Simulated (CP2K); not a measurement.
Consider tetramethylsilane at its PBE geometry (Å).

```xyz
17

C    -0.4035   -1.1946   -1.3960
Si    0.0001    0.0002    0.0003
C     0.0088    1.7607   -0.6654
C    -1.2992   -0.1548    1.3531
C     1.6945   -0.4108    0.7087
H    -1.3903   -0.9820   -1.8337
H    -0.4163   -2.2359   -1.0406
H     0.3389   -1.1303   -2.2055
H     0.2413    2.4877    0.1271
H    -0.9697    2.0334   -1.0882
H     0.7594    1.8849   -1.4601
H    -2.3043    0.0790    0.9712
H    -1.3303   -1.1750    1.7639
H    -1.0938    0.5326    2.1873
H     1.7237   -1.4361    1.1068
H     2.4792   -0.3305   -0.0583
H     1.9615    0.2714    1.5295
```

Method: CP2K XAS_TDP, all-electron GAPW, PBEh(45%), aug-pc-1, TDA, ZORA, spin–orbit coupling.

Predict the bright core excitations at the Si L₂,₃ edge.

Leading lines: Si2 102.76 eV. The leading line of an atom is its first one with 35 % of the strongest within 2.5 eV of its lowest line over the strength cut. 

The first six lines of each atom computed with a strength over 0.0003:

```csv
atom,energy (eV),states,"strength, one atom"
Si2 (bonded to 4 C),102.15,3,0.0034
,102.21,5,0.0046
,102.44,4,0.0014
,102.48,5,0.0047
,102.76,5,0.0070
,103.05,3,0.0035
```

Lines are vertical, at one geometry, with no vibrational structure. Without a correction of the core level, line positions, and the gaps between valence and Rydberg lines, follow the share of exact exchange. Rydberg lines, and the discretised continuum above threshold, depend on the basis and the box.

The run (CP2K, core-level spectrum, PBEh(45%), all-electron, C4H12Si, 17 atoms, basis aug-pc-1) took 88 s on 4 threads of AMD EPYC 7R32 (Zen 2), shared host.

[Banner, clock and machine lines of the logs are left out without a mark of their own.]

[Logs are printed without paths, hosts, clocks, repeated set-up lines and the standing remarks that a program may print on its own settings, such as how far it seeks lower states.]

[Hosts, paths, dates, database ids (printed as entryN), source tags and the programs' standing remarks are cut or masked in the printed files.]
